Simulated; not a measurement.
Records of electronic-structure calculations.

**SiC(111) slab, H on both faces (150 atoms) in motion**

The cell holds 150 atoms: 50 Si, 50 C and 50 H. Cell: a = 15.415 Å, b = 15.415 Å, c = 15.717 Å, α = 90.0°, β = 90.0°, γ = 60.0°. It derives from SiC (zinc-blende). zinc-blende SiC (a = 4.36 A), (111) slab of 4 atomic planes, 5 x 5 surface cells, H on the broken bonds of both faces, 10 A of vacuum; displaced by a Gaussian of 0.02 A. Regions: slab, 100 atoms (50 Si and 50 C); hydrogen, 50 atoms (50 H). Vacuum lies along c.

```yaml
method: Kohn-Sham DFT, PBE+D4, PAW (set soft_2), plane waves
program: unnamed code
settings_of_one_run: cutoff 420 eV, 1×1×1 k-mesh, fixed occupations, threads 4, repeats 1×1×1
cost: 3 runs, 27 min in all on 4 threads of Arm Neoverse V1, shared host (the runs of this entry)
notes: One k-point samples the zone, so gaps and level spacings can miss the band edges. The program’s warnings: xc potential rough in thin density. The run spans 0.05 ps, too short for its means to be equilibrium values.
mean_temperature_second_half: 220.8 K
temperature_swing_second_half: 21.54 K
slope_of_the_conserved_energy_against_time_by_least_squares: 0.0853 meV/atom/ps
free_energy_per_atom: -301.1556 eV/atom
r_m_s_force_component: 0.6871 eV/Å
spacing_of_highest_filled_and_lowest_empty_level: 2.87 eV
wall_time_of_the_3_dft_runs: 27 min
```

Over the second half of 54 fs the temperature averages 221 K with swings of 22 K r.m.s. The conserved energy stays within 0.049 meV/atom, peak to peak. The mean temperature of 221 K lies well off the 300 K of the input, so the thermostat hasn't yet brought the run to equilibrium.

[Logs are printed without paths, hosts, clocks, repeated set-up lines and the standing remarks that a program may print on its own settings, such as how far it seeks lower states.]

[Hosts, paths, dates, database ids (printed as entryN), source tags and the programs' standing remarks are cut or masked in the printed files.]
